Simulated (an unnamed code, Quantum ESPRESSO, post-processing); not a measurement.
# 1T-SiS2, layer by layer, part 8 of 8

What does each added layer of 1T-SiS2 bring in screening, and what does it do to the gap?

Quantum ESPRESSO 7.5; plane-wave DFT, RPBE, GBRV ultrasoft pseudopotentials made under PBE; geometry by the unnamed code with PAW datasets.

So far. Step 14 (Band structure, 2 layers: no field): Along this path the valence top lies between Γ and M and the conduction bottom at M. Step 20 (Potential by pp.x, 3 layers): The slope in the vacuum is 0.100 eV/Å for an applied 0.10 V/Å, as it should be.

### Step 21. Band structure, 3 layers: no field (continued)

Band numbers count within the set of bands kept for display. Electronic bands along the path, in eV, zero at the highest filled level of the SCF mesh; v1 is the highest filled band, c1 the lowest empty one:

```
  point     v4     v3     v2     v1    c1    c2    c3    c4
      Γ  -0.37  -0.37  -0.37  -0.37  4.01  4.19  4.37  4.66
halfway  -0.44  -0.27  -0.20  -0.16  2.78  2.90  3.01  5.51
      M  -1.12  -0.73  -0.65  -0.59  1.44  1.45  1.50  4.97
halfway  -1.15  -1.14  -0.91  -0.78  2.71  2.79  2.86  5.69
      K  -1.15  -1.15  -0.86  -0.86  2.76  3.13  3.53  6.03
halfway  -1.37  -0.84  -0.50  -0.25  3.70  3.74  3.74  5.66
      Γ  -0.37  -0.37  -0.37  -0.37  4.01  4.19  4.37  4.66
```

Along this path the valence top lies between Γ and M and the conduction bottom at M.

### Step 22. Polarisability from the dipole between 0 and 0.1 V/A, 3 layers

This step gave:

```
polarisability a cell      : 10.16 Å³
sheet polarisability 4πα/A : 13.79 Å
```

The change of the potential energy, second field less first by z:

```
z (Å)  change of the potential energy, second field less first (eV)
    0                                                        -0.378
    1                                                        -0.658
    2                                                        -0.558
    3                                                        -0.458
    4                                                        -0.358
    5                                                        -0.260
    6                                                        -0.172
    7                                                        -0.129
    8                                                        -0.123
    9                                                        -0.111
   10                                                        -0.108
   11                                                       -0.0881
   12                                                       -0.0367
   13                                                      -0.00976
   14                                                      -0.00629
   15                                                       0.00644
   16                                                        0.0101
   17                                                        0.0385
   18                                                        0.0894
   19                                                         0.108
   20                                                         0.112
   21                                                         0.123
   22                                                         0.131
   23                                                         0.176
   24                                                         0.265
   25                                                         0.363
   26                                                         0.463
   27                                                         0.563
   28                                                         0.663
```

### Step 23. The series side by side

All levels:

```
   level  sheet polarisability (Å)  gap without a field (eV)  vacuum over the valence top of the mesh (eV)
 1 layer                     4.566                     1.469                                         6.418
2 layers                     9.186                     1.436                                         6.325
3 layers                     13.79                     1.433                                          6.32
```

### Step 24. A check by hand

From 2 to 3 layers, over the growth of the distance between the outermost mean planes: (13.793 − 9.186) Å / 5.754 Å = 0.801 = 1 − 1/ε, so ε = 5.0.

### Step 25. Summary of results

| Quantity | Value |
| --- | --- |
| 4πα/A of 1 layer | 4.57 Å |
| gap along the path, 1 layer | 1.47 eV |
| Kohn-Sham ionisation potential, 1 layer | 6.41 eV |
| 4πα/A of 2 layers | 9.19 Å |
| gap along the path, 2 layers | 1.44 eV |
| Kohn-Sham ionisation potential, 2 layers | 6.31 eV |
| 4πα/A of 3 layers | 13.79 Å |
| gap along the path, 3 layers | 1.43 eV |
| Kohn-Sham ionisation potential, 3 layers | 6.31 eV |

**Reading.** The sheet polarisability 4πα/A grows as 4.57, 9.19 and 13.79 Å for 1, 2 and 3 layers (RPBE, GBRV ultrasoft (made under PBE)). The last layer adds 5.75 Å between the outermost mean planes and 4.61 Å of 4πα/A; 1 − 1/ε = 0.801 gives ε = 5.0 along the normal for the stacked crystal at this spacing. The gap runs 1.47, 1.44 and 1.43 eV, so the layers couple weakly at the band edges. The single layer was relaxed under plain PBE (a = 3.300 Å), the stacks with a dispersion correction (a = 3.270 Å for two layers), so the first step mixes stacking with a strain of -0.9 %. The nearest atoms of neighbouring layers lie 3.64 Å apart. With 1 − 1/ε so near one, ε is touchy: 0.1 Å more spacing would give ε = 4.7. One stacking was chosen. The ions are clamped in the field. Semilocal gaps are too small and shrink less with thickness than quasiparticle gaps, which also feel the screening by neighbours.

[Logs are printed without paths, hosts, clocks, repeated set-up lines and the standing remarks that a program may print on its own settings, such as how far it seeks lower states.]

[Hosts, paths, dates, database ids (printed as entryN), source tags and the programs' standing remarks are cut or masked in the printed files.]

[Maps of the electrostatic potential energy from the unnamed code leave out the sawtooth potential of an applied field or a dipole correction, so their vacuum need not be flat; planar profiles and work functions include it.]
